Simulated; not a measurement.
# Simulated STM of Co monolayer on V(110), started antiferromagnetic, part 2 of 2

Wanted: filled- and empty-state images of Co monolayer on V(110), started antiferromagnetic.

Plane-wave DFT, PBE, built-in PAW (the session's first sound run).

So far. Step 2 (Relaxing the slab): The work function of the upper face is 4.28 eV.

In doubt: warnings of the run leave room for a lower electronic state, so energies may not be the lowest and differences between runs may mislead.

**3. Images and spectra (continued)**

Site moment by atom:

```
atom  site moment (μB)
  V1            -0.064
  V2             0.064
  V3             0.028
  V4            -0.028
  V5            -0.029
  V6             0.029
  V7            -0.179
  V8             0.179
 Co9             0.964
Co10            -0.964
```

Spin density in the ca plane at fractional y = 0.000, with atoms of V and Co within 0.2 Å of it.

Ten even steps from '0' (-0.1 e/Å³) to '9' (2.6 e/Å³), each cell a mean:
```
00000000000000000000000145200000000000000000
00000000000000000000000000000000000000000000
00000000000000000000000000000000000000000000
00000000000000000000000000000000000000000000
00000000000000000000000000000000000000000000
00000000000000000000100000000000000000000000
00000000000000000000000000000000000000000000
00000000000000000000000000000000000000000000
00000000000000000000000000000000000000000000
00000000000000000000000011100000000000000000
00000000000000000000000179200000000000000000
```
Columns run along c (16.0 Å, from fractional 0.30 to 0.94 of the cell), rows up along a (4.3 Å). Atoms in or near the plane, at fractional coordinates: V at (0.34, 0.00), V at (0.42, 0.50), V at (0.50, 0.00), V at (0.59, 0.50), Co at (0.66, 0.00).

Band density in the ca plane at fractional y = 0.000, with atoms of V and Co within 0.2 Å of it.

Values in Å⁻³, 6 rows by 16 columns, each cell a mean:
```
0.02 0.03 0.00 0.00 0.01 0.03 0.01 0.00 0.03 0.08 0.00 0.00 0.00 0.00 0.00 0.00
0.01 0.00 0.00 0.01 0.00 0.00 0.00 0.01 0.00 0.00 0.00 0.00 0.00 0.00 0.00 0.00
0.01 0.00 0.02 0.04 0.01 0.00 0.01 0.05 0.00 0.00 0.00 0.00 0.00 0.00 0.00 0.00
0.01 0.00 0.01 0.02 0.00 0.00 0.01 0.04 0.00 0.00 0.00 0.00 0.00 0.00 0.00 0.00
0.01 0.01 0.00 0.00 0.00 0.01 0.00 0.00 0.00 0.01 0.00 0.00 0.00 0.00 0.00 0.00
0.04 0.04 0.00 0.00 0.02 0.05 0.01 0.00 0.06 0.16 0.00 0.00 0.00 0.00 0.00 0.00
```
Columns run along c (16.0 Å, from fractional 0.30 to 0.94 of the cell), rows up along a (4.3 Å). Atoms in or near the plane, at fractional coordinates: V at (0.34, 0.00), V at (0.42, 0.50), V at (0.50, 0.00), V at (0.59, 0.50), Co at (0.66, 0.00).

Band density in the ca plane at fractional y = 0.000, with atoms of V and Co within 0.2 Å of it.

Values in units of 1e-1 Å⁻³, 6 rows by 16 columns, each cell a mean:
```
1.9 2.2 0.3 0.3 0.7 2.1 0.3 0.2 1.9 4.9 0.1 0.0 0.0 0.0 0.0 0.0
0.4 0.3 0.2 0.4 0.3 0.3 0.3 0.4 0.2 0.2 0.1 0.0 0.0 0.0 0.0 0.0
0.4 0.2 1.3 2.8 0.4 0.3 0.6 2.8 0.2 0.1 0.0 0.0 0.0 0.0 0.0 0.0
0.4 0.2 0.8 1.8 0.4 0.3 0.5 1.8 0.1 0.1 0.0 0.0 0.0 0.0 0.0 0.0
0.5 0.4 0.2 0.3 0.3 0.5 0.2 0.3 0.3 0.5 0.1 0.0 0.0 0.0 0.0 0.0
3.0 3.6 0.3 0.3 1.1 3.3 0.3 0.2 3.2 9.1 0.2 0.0 0.0 0.0 0.0 0.0
```
Columns run along c (16.0 Å, from fractional 0.30 to 0.94 of the cell), rows up along a (4.3 Å). Atoms in or near the plane, at fractional coordinates: V at (0.34, 0.00), V at (0.42, 0.50), V at (0.50, 0.00), V at (0.59, 0.50), Co at (0.66, 0.00).

By hand: a state at energy E under a flat barrier decays with κ = 0.512 √(barrier in eV) Å⁻¹. For the window at +0.1 V the mean barrier is 4.27 − (+0.05) = 4.22 eV, so κ = 1.05 Å⁻¹ for states at the zone centre; the fit gives 1.16 Å⁻¹. It is larger, as for states with momentum along the surface, which decay faster.

Over the biases and setpoints the corrugation runs from 0.0016 to 0.065 Å.

**4. Varying the input**

A run with a changed input: it repeats the earlier run that gave the images with kpoints.mp_grid.grid from [14, 20, 1] to [4, 5, 1]; its output block differs too.

File input.yaml:

```yaml
crystal:
  lattice:
    - [4.2709249584, 0.0, 0.0]
    - [0.0, 3.02, 0.0]
    - [0.0, 0.0, 25.3157421248]
  atoms:
    - { symbol: V, position: [0.0, 0.0, 0.3357594637] }
    - { symbol: V, position: [0.5, 0.5, 0.3357594637] }
    - { symbol: V, position: [0.0, 0.5, 0.4201126093] }
    - { symbol: V, position: [0.5, 0.0, 0.4201126093] }
    - { symbol: V, position: [0.0, 0.0, 0.5018947262] }
    - { symbol: V, position: [0.5, 0.5, 0.5018946363] }
    - { symbol: V, position: [0.0, 0.5, 0.5855030447] }
    - { symbol: V, position: [0.5, 0.0, 0.585502968] }
    - { symbol: Co, position: [0.0, 0.0, 0.6556989436], spin: 3.0 }
    - { symbol: Co, position: [0.5, 0.5, 0.6556988565], spin: -3.0 }
magnetization:
  spin_polarized: true
kpoints:
  mp_grid: { grid: [4, 5, 1] }
hamiltonian:
  xc: pbe
scf:
  occupations: { method: fermi_dirac, width: 0.05 }
  convergence: { dr2_threshold: 1.0e-09 }
  n_extra_bands: 22
efield:
  axis: 3
  dipole_correction: true
  ramp_position: 0.97
  ramp_width: 0.06
output:
  band_densities: [{ e_range: [-0.5, 0] }, { e_range: [0, 0.5] }]
  write_potential: true
  write_density: true
  volumetric_format: npy
```

Started as:

```
$ dft run input.yaml --threads 4 --pin off --max-ram 6144MiB --backend cpu --events-out ev --progress --plain --runs-dir out
```

Wall time 8.2 min (4 threads of Arm Neoverse N1, shared host); peak memory 1.8 GiB; 32 min of CPU time.

| quantity | this run | earlier run | difference |
| --- | --- | --- | --- |
| work function, upper face (eV) | 4.250 | 4.271 | -0.021 |
| work function, lower face (eV) | 4.815 | 4.819 | -0.0039 |
| dipole along the normal (e·Å) | 0.04028 | 0.03904 | 0.0012 |
| decay constant at -0.5 V (Å⁻¹) | 1.161 | 1.163 | -0.0013 |
| corrugation at -0.5 V, setpoint from 3 Å (Å) | 0.05279 | 0.04101 | 0.012 |
| corrugation at -0.5 V, setpoint from 3 Å, polarised tip (Å) | 0.1803 | 0.1438 | 0.036 |
| decay constant at +0.5 V (Å⁻¹) | 1.062 | 1.051 | 0.011 |
| corrugation at +0.5 V, setpoint from 3 Å (Å) | 0.03608 | 0.04034 | -0.0043 |

What moves beyond 0.01 in its unit (for the dipole 0.5 % and 5e-5 e·Å, for corrugations under 0.1 Å a tenth of their size): dipole along the normal (+0.00124 e·Å), corrugation at -0.5 V, setpoint from 3 Å, polarised tip (+0.0365 Å), corrugation at -0.5 V, setpoint from 3 Å (+0.0118 Å), work function, upper face (-0.0213 eV) and decay constant at +0.5 V (+0.0112 Å⁻¹), among others.

The change shows in the results, which are not taken further.

**5. Varying the input**

Another changed input: it repeats the earlier run that gave the images with efield.dipole_correction from true to false, efield.amplitude to 0.1 and efield.ramp_width from 0.06 to 0.15; its output block differs too.

input.yaml: that of step 4 with these lines changed.

```diff
@@ -19,3 +19,3 @@
 kpoints:
-  mp_grid: { grid: [4, 5, 1] }
+  mp_grid: { grid: [14, 20, 1] }
 hamiltonian:
@@ -28,5 +28,6 @@
   axis: 3
-  dipole_correction: true
+  dipole_correction: false
   ramp_position: 0.97
-  ramp_width: 0.06
+  ramp_width: 0.15
+  amplitude: 0.1
 output:
```

Run time: 18 min. Hardware: 4 threads; peak memory 4.9 GiB; 72 min of CPU time.

```
                                                   quantity  this run  earlier run  difference
                              dipole along the normal (e·Å)    0.2302      0.03904        0.19
                             decay constant at -0.5 V (Å⁻¹)     1.246        1.163       0.083
               corrugation at -0.5 V, setpoint from 3 Å (Å)   0.03985      0.04101     -0.0012
corrugation at -0.5 V, setpoint from 3 Å, polarised tip (Å)    0.1414       0.1438     -0.0024
                             decay constant at +0.5 V (Å⁻¹)     1.138        1.051       0.088
               corrugation at +0.5 V, setpoint from 3 Å (Å)   0.04022      0.04034     -1.3e-4
```

The applied field differs between the two, so the dipoles differ in any case.

With the dipole correction off, the periodic images add a field of their own to the typed one.

Besides the dipole, what moves beyond 0.01 in its unit (for the dipole 0.5 % and 5e-5 e·Å, for corrugations under 0.1 Å a tenth of their size): decay constant at +0.5 V (+0.0878 Å⁻¹) and decay constant at -0.5 V (+0.0831 Å⁻¹).

With the ramp this near the atoms the program warns of density in it; these numbers are not the system's.

**6. What came out**

```json
{
 "work function": "4.27 eV",
 "filled states, sample bias -0.1 V, setpoint the mean density at 3 Å": "corrugation 0.063 Å, highest over Co",
 "filled states, sample bias -0.1 V, setpoint the mean density at 5 Å": "corrugation 0.0048 Å, too flat to name a site",
 "filled states, sample bias -0.5 V, setpoint the mean density at 3 Å": "corrugation 0.041 Å, highest over Co",
 "filled states, sample bias -0.5 V, setpoint the mean density at 5 Å": "corrugation 0.0033 Å, too flat to name a site",
 "filled states, sample bias -1 V, setpoint the mean density at 3 Å": "corrugation 0.022 Å, highest 0.7 Å off the nearest upper atom (Co)",
 "filled states, sample bias -1 V, setpoint the mean density at 5 Å": "corrugation 0.0016 Å, too flat to name a site",
 "empty states, sample bias +0.1 V, setpoint the mean density at 3 Å": "corrugation 0.065 Å, highest over Co",
 "empty states, sample bias +0.1 V, setpoint the mean density at 5 Å": "corrugation 0.0065 Å, too flat to name a site",
 "empty states, sample bias +0.5 V, setpoint the mean density at 3 Å": "corrugation 0.040 Å, highest over Co",
 "empty states, sample bias +0.5 V, setpoint the mean density at 5 Å": "corrugation 0.0035 Å, too flat to name a site",
 "empty states, sample bias +1 V, setpoint the mean density at 3 Å": "corrugation 0.043 Å, highest over Co",
 "empty states, sample bias +1 V, setpoint the mean density at 5 Å": "corrugation 0.0042 Å, too flat to name a site"
}
```

In words: The bright spots lie over Co or, by bias and height, over a point to the side of Co in the filled states and over Co in the empty states, with corrugations from 0.0016 to 0.065 Å. Between 3 and 5 Å the density falls as exp(−2κz) with κ from 1.03 to 1.19 Å⁻¹, so the current drops by a factor of 7.8 to 11 per ångström. A spin-polarised tip changes the corrugation; over all biases run the largest change is from 0.041 to 0.14 Å. Atoms of opposite moment, alike to a plain tip, then look different. Windows of 0.1 eV or less hold few states of the mesh, so their images are sensitive to sampling. The Tersoff-Hamann model takes an s-wave tip and leaves out forces between tip and sample. The in-plane cell was held at the value typed in, not relaxed. The program found another magnetic order that lies lower in at least one run, so the order shown is not the ground state. The program flags that a lower electronic or magnetic state may exist in some of these runs, so differences between them are in doubt.

[Logs are printed without paths, hosts, clocks, repeated set-up lines and the standing remarks that a program may print on its own settings, such as how far it seeks lower states.]

[Hosts, paths, dates, database ids (printed as entryN), source tags and the programs' standing remarks are cut or masked in the printed files.]
